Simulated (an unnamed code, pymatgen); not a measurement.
# An unknown phase: cell and symmetry from its lines

A single-phase powder gives the lines below with Co Kα1 X-rays, λ = 1.78896 Å. Its formula is ScCd2P2. Its calculated density is 5.44 g/cm³.

Simulated with pymatgen: kinematic powder X-ray diffraction, neutral independent atoms without anomalous dispersion, Lorentz-polarisation factor of an unpolarised beam without monochromator; isotropic B of 0.93 Å² (Cd), 1.45 Å² (Sc) and 1.61 Å² (P). Listed are lines of intensity 0.5 or more between 0° and 105°.

```csv
2θ (°),I
14.079,81.8
28.377,51.7
35.213,2.2
39.717,10.1
42.339,100.0
43.143,14.7
45.825,6.0
49.530,27.5
57.424,21.7
58.710,4.8
58.894,3.5
59.444,8.7
60.076,16.4
65.275,16.9
73.227,9.9
73.960,0.7
74.451,10.1
75.581,1.5
76.392,2.0
85.594,6.1
86.687,5.7
86.845,1.9
87.318,2.8
88.956,7.7
92.483,6.1
94.670,2.3
98.857,1.7
100.603,15.3
100.678,0.6
101.159,5.1
102.273,3.1
```

Q: What are the crystal system, the lattice parameters and the possible space groups?

A cell with tetragonal axes accounts for every line: 1/d² = (h² + k²)/a² + l²/c². Least squares over the listed lines gives 1/a² = 0.072114 and 1/c² = 0.004693 Å⁻².

| 2θ (°) | 1/d² obs | hkl | 1/d² calc |
| --- | --- | --- | --- |
| 14.079 | 0.01877 | 002 | 0.01877 |
| 28.377 | 0.07509 | 004 | 0.07509 |
| 35.213 | 0.11435 | 103 | 0.11435 |
| 39.717 | 0.14423 | 110 | 0.14423 |
| 42.339 | 0.16300 | 112 | 0.16300 |
| 43.143 | 0.16895 | 006 | 0.16895 |
| 45.825 | 0.18944 | 105 | 0.18944 |
| 49.530 | 0.21932 | 114 | 0.21932 |
| 57.424 | 0.28845 | 200 | 0.28846 |
| 58.710 | 0.30036 | 008 | 0.30036 |
| 58.894 | 0.30207 | 107 | 0.30208 |
| 59.444 | 0.30723 | 202 | 0.30723 |
| 60.076 | 0.31318 | 116 | 0.31318 |
| 65.275 | 0.36354 | 204 | 0.36355 |

(The table shows the first 14 lines; the rest index alike.) Cell: a = 3.7238 Å, c = 14.5972 Å; volume 202.4 Å³.

All indices obey h+k+l=2n, so the lattice is body-centred (I). The space group sets no further condition on zones or rows. Absences alone leave I4, I-4, I4/m, I422, I4mm, I-4m2, I-42m and I4/mmm; intensities must choose among them.

Z = ρV/(1.6605 M) = 5.44 × 202.4/(1.6605 × 331.73) = 2.00, so Z = 2.

The structure behind the pattern is ScCd2P2 in I4/mmm (no. 139):

```csv
site,atom,x,y,z
4d,Cd,1/2,0,1/4
2a,Sc,0,0,0
4e,P,1/2,1/2,0.0754
```

The structure is made up (other elements in a known structure type) and was relaxed with DFT (PBEsol) in that symmetry; it need not be stable.

Wall times of the underlying runs (ScCd2P2), all on 4 threads of Arm Neoverse V1, shared host:

| program | run | level | atoms | k-mesh | cutoff | wall time |
| --- | --- | --- | --- | --- | --- | --- |
| pymatgen | X-ray powder pattern | – | – | – | – | 1.4 s |
| unnamed code | cell relaxation | PBEsol | 5 | 9×9×9 | 420 eV | 62 s |

[Logs are printed without paths, hosts, clocks, repeated set-up lines and the standing remarks that a program may print on its own settings, such as how far it seeks lower states.]

[A formula made up here can match a known compound.]
